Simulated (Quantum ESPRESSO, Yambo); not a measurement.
# Quasiparticle gap of Ti2CO2 (MXene monolayer) in Yambo, part 2 of 3

Aim: the G0W0 gap of Ti2CO2 (MXene monolayer) on PBE, step by step.

Quantum ESPRESSO 7.5 and Yambo 5.3.0; PBE and many-body steps on it, plane waves. Known limits of the many-body steps: not at the basis limit.

So far. Step 2 (Ground state): The gap is indirect, with the least direct gap 0.31 eV higher. Step 3 (Bands along the symmetry lines): The gap is 0.345 eV, as in the run before at this level.

## (4) Empty states on the mesh, 9×9×1 mesh, 210 bands

Level of this step: DFT, PBE, plane waves, norm-conserving pseudopotentials (Quantum ESPRESSO).

The sums over transitions need many empty states on a uniform mesh; this step solves for them.

Contents of pw.in:

```
&control
  calculation = 'nscf'
  prefix = 'x'
  outdir = 'o'
  pseudo_dir = 'pseudo'
/
&system
  ibrav = 0
  nat = 5
  ntyp = 3
  ecutwfc = 76.0
  nbnd = 210
  force_symmorphic = .true.
/
&electrons
  conv_thr = 1e-9
  electron_maxstep = 80
  diago_full_acc = .true.
  diago_thr_init = 5e-6
/
ATOMIC_SPECIES
  C 12.011 C.upf
  Ti 47.867 Ti.upf
  O 15.999 O.upf
CELL_PARAMETERS angstrom
  3.0291319130 -0.0000000002 0.0000000000
  -1.5145659563 2.6233051882 0.0000000000
  0.0000000000 0.0000000000 18.0000000000
ATOMIC_POSITIONS crystal
  C 0.0000000000 0.0000000000 0.5000000000
  Ti 0.3333333333 0.6666666667 0.5725987527
  Ti 0.6666666667 0.3333333333 0.4274012473
  O 0.6666666667 0.3333333333 0.6228029936
  O 0.3333333333 0.6666666667 0.3771970064
K_POINTS automatic
  9 9 1 0 0 0
```

Run with:

```
$ OMP_NUM_THREADS=1 mpirun -n 8 pw.x -nk 4 -in pw.in > pw.out
```

Log:

```text
[banner, memory and clock lines left out]
Program PWSCF v.7.5 starts

     Atomic positions and unit cell read from directory:
     o/x.save/

     Message from routine setup:
     using ibrav=0 with symmetry is DISCOURAGED, use correct ibrav instead

     bravais-lattice index     =            0
     lattice parameter (alat)  =       5.7242  a.u.
     unit-cell volume          =     965.2418 (a.u.)^3
     number of atoms/cell      =            5
     number of atomic types    =            3
     number of electrons       =        40.00
     number of Kohn-Sham states=          210
     kinetic-energy cutoff     =      76.0000  Ry
     charge density cutoff     =     304.0000  Ry
     Exchange-correlation= PBE
                           (   1   4   3   4   0   0   0)

     celldm(1)=   5.724230  celldm(2)=   0.000000  celldm(3)=   0.000000
     celldm(4)=   0.000000  celldm(5)=   0.000000  celldm(6)=   0.000000

     crystal axes: (cart. coord. in units of alat)
               a(1) = (   1.000000  -0.000000   0.000000 )
               a(2) = (  -0.500000   0.866025   0.000000 )
               a(3) = (   0.000000   0.000000   5.942297 )

     reciprocal axes: (cart. coord. in units 2 pi/alat)
               b(1) = (  1.000000  0.577350 -0.000000 )
               b(2) = (  0.000000  1.154701 -0.000000 )
               b(3) = ( -0.000000 -0.000000  0.168285 )
     Pseudo is Norm-conserving + core correction, Zval =  4.0
     Generated using ONCVPSP code by D. R. Hamann
     Using radial grid of 1248 points,  4 beta functions with:
     Pseudo is Norm-conserving + core correction, Zval = 12.0
     Generated using ONCVPSP code by D. R. Hamann
     Using radial grid of 1586 points,  6 beta functions with:
     Pseudo is Norm-conserving + core correction, Zval =  6.0
     Generated using ONCVPSP code by D. R. Hamann
     Using radial grid of  936 points,  5 beta functions with:
     C                 4.00    12.01100     C ( 1.00)
     Ti               12.00    47.86700     Ti( 1.00)
     O                 6.00    15.99900     O ( 1.00)

     12 Sym. Ops., with inversion, found

   Cartesian axes

     site n.     atom                  positions (alat units)
         1        C      tau(   1) = (   0.0000000   0.0000000   2.9711483  )
         2        Ti     tau(   2) = (  -0.0000000   0.5773503   3.4025516  )
         3        Ti     tau(   3) = (   0.5000000   0.2886751   2.5397449  )
         4        O      tau(   4) = (   0.5000000   0.2886751   3.7008801  )
         5        O      tau(   5) = (  -0.0000000   0.5773503   2.2414165  )

     number of k points=    12
                       cart. coord. in units 2pi/alat
        k(    1) = (   0.0000000   0.0000000   0.0000000), wk =   0.0246914
        k(    2) = (   0.0000000   0.1283001   0.0000000), wk =   0.1481481
        k(    3) = (   0.0000000   0.2566001   0.0000000), wk =   0.1481481
[...]
k(   11) = (   0.2222222   0.5132002   0.0000000), wk =   0.2962963
        k(   12) = (   0.3333333   0.5773503   0.0000000), wk =   0.0493827

     Dense  grid:    86337 G-vectors     FFT dimensions: (  32,  32, 192)

     The potential is recalculated from file :
     o/x.save/charge-density

     Starting wfcs are   32 randomized atomic wfcs +  178 random wfcs

     Band Structure Calculation

     End of band structure calculation

          k = 0.0000 0.0000 0.0000 ( 10733 PWs)   bands (ev):

   -56.9180 -56.8923 -33.2852 -33.0937 -32.9776 -32.9776 -32.9620 -32.9620
   -18.0579 -17.9765 -10.2613  -5.0778  -4.2624  -4.2624  -3.9146  -3.9146
    -3.6885  -0.3365   0.7887   0.7887   1.4386   1.4386   2.2501   2.2501
[...]
[... 15 further rows ...]
[...]
72.1241  72.1322

          k = 0.0000 0.1283 0.0000 ( 10709 PWs)   bands (ev):

[...]
[... 15 further rows ...]
[...]
71.0911  71.2375

          k = 0.0000 0.2566 0.0000 ( 10770 PWs)   bands (ev):

[...]
29.1540  29.8935  30.0464  30.2684  30.2743  31.5084  32.0281  32.3063
     [... 15 further rows ...]
    68.3278  68.4010  68.6531  68.6531  68.8728  69.2332  69.7139  69.8569
    70.0349  70.2970

          k = 0.0000 0.3849 0.0000 ( 10776 PWs)   bands (ev):

     [... further k-points ...]

     highest occupied, lowest unoccupied level (ev):     0.7887    1.1487

     XML data file, pseudopotentials, collected wavefunctions
```

Elapsed: 23 s, on 8 MPI ranks of Intel Xeon at 2.60GHz (Ice Lake), shared host; peak memory 1.3 GiB.

This step gave:

```yaml
gap: 0.3600 eV
k_of_the_valence_top: 0, 0, 0
k_of_the_conduction_bottom: 0, 0.4444, 0
least_direct_gap: 0.6499 eV
k_points_computed: 12
lowest_point_of_the_top_converged_band_above_the_valence_top: 64.9001 eV
```

On this mesh the gap is 0.360 eV.

## (5) Conversion and set-up

This step: Yambo 5.3.0; conversion and set-up on PBE, plane waves, norm-conserving pseudopotentials.

The states are converted to the many-body program's format and the q mesh is built.

Run with:

```
$ (cd o/x.save; p2y > p2y.log; mv SAVE ../..); yambo > setup.log
```

Log:

```text
 Yambo, version 5.3.0

 [02] CORE Variables Setup
 =========================

  [02.01] Unit cells
  ==================

  Cell kind             :  HCP
  Atoms in the cell     :  C  Ti  O
  number of C  atoms    :  1
  number of Ti atoms    :  2
  number of O  atoms    :  2

  List of atomic masses
  Mass of C     :  12.01100
  Mass of Ti    :  47.86700
  Mass of O     :  15.99900

  List of atomic coordinates    : [cc]
  C1       :   0.00000   0.00000  17.00754  order 1
  Ti1       : -0.34248E-10   3.3049       19.477      order 2
  Ti2       :   2.86211   1.65244  14.53808  order 3
  O1       :   2.86211   1.65244  21.18469  order 4
  O2       : -0.34248E-10   3.3049       12.830      order 5

  Alat factors          :   5.72423   4.95733  34.01507 [a.u.]
  Direct lattice volume :  965.2418 [a.u.]
  Direct lattice vectors:  A[ 1 ]  A[ 2 ]  A[ 3 ]
   A[ 1 ]:   1.0000     -0.76240E-10   0.0000      [iru]
    5.7242     -0.37795E-09   0.0000      [cc]
   A[ 2 ]: -0.500000  1.000000  0.000000  [iru]
  -2.862115  4.957328  0.000000  [cc]
   A[ 3 ]:  0.000000  0.000000  1.000000  [iru]
    0.00000   0.00000  34.01507  [cc]

  Recip. lattice volume :  0.256982 [a.u.]
  Recip. lattice vectors:  B[ 1 ]  B[ 2 ]  B[ 3 ]
   B[ 1 ]:  1.000000  0.500000  0.000000  [iku]
   1.097647  0.633727 -0.000000  [cc]
   B[ 2 ]:  0.76240E-10   1.0000       0.0000      [iku]
   0.83684E-10   1.2675      -0.0000      [cc]
   B[ 3 ]:  0.000000  0.000000  1.000000  [iku]
  -0.000000 -0.000000  0.184718  [cc]

  [02.02] Symmetries
  ==================

  Inversion symmetry    : yes
  Spatial inversion     : yes
  Inversion index       :   7
  K-space Time-reversal : no
  Magnetic symmetries   : no
  Group table correct   : yes
  Symmetries units      :  [cc]

   [S  1]:   1.0000     -0.34532E-28   0.0000     -0.23413E-16   1.0000       0.0000       0.0000       0.0000       1.0000
   [S  2]:   1.0000     -0.13205E-09   0.0000     -0.15248E-09  -1.0000       0.0000       0.0000       0.0000      -1.0000
   [S  3]: -0.500000  0.866025  0.000000 -0.866025 -0.500000  0.000000  0.000000  0.000000  1.000000
[...]
[S 11]:  0.500000  0.866025  0.000000  0.866025 -0.500000  0.000000  0.000000  0.000000  1.000000
   [S 12]:  0.500000 -0.866025  0.000000 -0.866025 -0.500000  0.000000  0.000000  0.000000  1.000000

  [02.03] Reciprocal space
  ========================

  nG shells         :   4186
  nG charge         :   86337
  nG WFs            :  13551
  nC WFs            :  10842
  G-vecs. in first 80 shells:  [ Number ]
    1   3   5   7   9  11  13  19  31
    33   45   57   69   71   83   85   97  109
   111  123  125  137  143  155  157  169  181
[...]
717   741   753   765   789   801   825   837
  ...
  Shell energy in first 80 shells:  [ mHa ]
[...]
WF components:  10709
  K [ 3]         [rlu]:  0.20514E-26  0.22222       0.0000
         WF components:  10770
[...]
K [ 8]         [rlu]:  0.111111  0.333333  0.000000
[...]
K [ 9]         [rlu]:  0.111111  0.444444  0.000000
[...]
K [10]         [rlu]:  0.222222  0.222222  0.000000
[...]
K [11]         [rlu]:  0.222222  0.333333  0.000000
         WF components:  10830
  K [12]         [rlu]:  0.333333  0.333333  0.000000
         WF components:  10842

  [02.05] Energies & Occupations
  ==============================

  [X] === General ===
  [X] Electronic Temperature                        :  0.000000  0.000000 [eV K]
  [X] Bosonic    Temperature                        :  0.000000  0.000000 [eV K]
  [X] Finite Temperature mode                       : no
  [X] El. density                                   :  0.27965E+24 [cm-3]
  [X] Fermi Level                                   :  0.788688 [eV]

  [X] === Gaps and Widths ===
  [X] Conduction Band Min                           :  0.359985 [eV]
  [X] Valence Band Max                              :  0.000000 [eV]
  [X] Filled Bands                                  :  20
  [X] Empty Bands                                   :   21  210
  [X] Direct Gap                                    :  0.649931 [eV]
  [X] Direct Gap localized at k                     :  1
  [X] Indirect Gap                                  :  0.359985 [eV]
  [X] Indirect Gap between kpts                     :   1   5
  [X] Last valence band width                       :  2.814646 [eV]
  [X] 1st conduction band width                     :  0.789666 [eV]

  E @ K [ 1]:  [eV]
  -57.70667 -57.68098 -34.07388 -33.88238 -33.76627 -33.76627 -33.75064 -33.75064
[...]
occ @ K [ 1]
[...]
E @ K [ 2]:  [eV]
[...]
occ @ K [ 2]
[...]
E @ K [ 3]:  [eV]
[...]
occ @ K [ 3]
[...]
E @ K [ 8]:  [eV]
[...]
occ @ K [ 8]
[...]
E @ K [ 9]:  [eV]
[...]
occ @ K [ 9]
[...]
E @ K [10]:  [eV]
[...]
occ @ K [10]
[...]
E @ K [11]:  [eV]
[...]
occ @ K [11]
[...]
E @ K [12]:  [eV]
[...]
occ @ K [12]
[...]
0.000000  0.000000  0.000000  0.000000  0.000000  0.000000  0.000000  0.000000
   0.000000  0.000000  0.000000  0.000000  0.000000  0.000000  0.000000  0.000000

 [03] Transferred momenta grid and indexing
 ==========================================

 IBZ Q-points                                      :  12
 BZ  Q-points                                      :   81

 K/Q-points units:
 rlu = crystal or reduced units; cc = cartesian coordinates; iku = interal k-units

 Q [ 1]         [rlu]:  0.000000  0.000000  0.000000
 Q [ 2]         [rlu]: -0.30039E-17  0.11111       0.0000
 Q [ 3]         [rlu]: -0.60078E-17  0.22222       0.0000
[...]
Q [ 8]         [rlu]:  0.111111  0.333333  0.000000
 Q [ 9]         [rlu]:  0.111111  0.444444  0.000000
 Q [10]         [rlu]:  0.222222  0.222222  0.000000
 Q [11]         [rlu]:  0.222222  0.333333  0.000000
 Q [12]         [rlu]:  0.333333  0.333333  0.000000

  [03.01] X indexes
  =================

   [03.01.01] Sigma indexes
   ========================

 [06] Game Over & Game summary
```

[end of part 2 of 3]

[Paths, hosts, dates, memory and timing lines, banners, echoed tables and standing remarks are left out of the program output.]

[Logs are printed without paths, hosts, clocks, repeated set-up lines and the standing remarks that a program may print on its own settings, such as how far it seeks lower states.]

[Runs of the session that timed out or met a known fault of the program may be left out.]

[Hosts, paths, dates, database ids (printed as entryN), source tags and the programs' standing remarks are cut or masked in the printed files.]
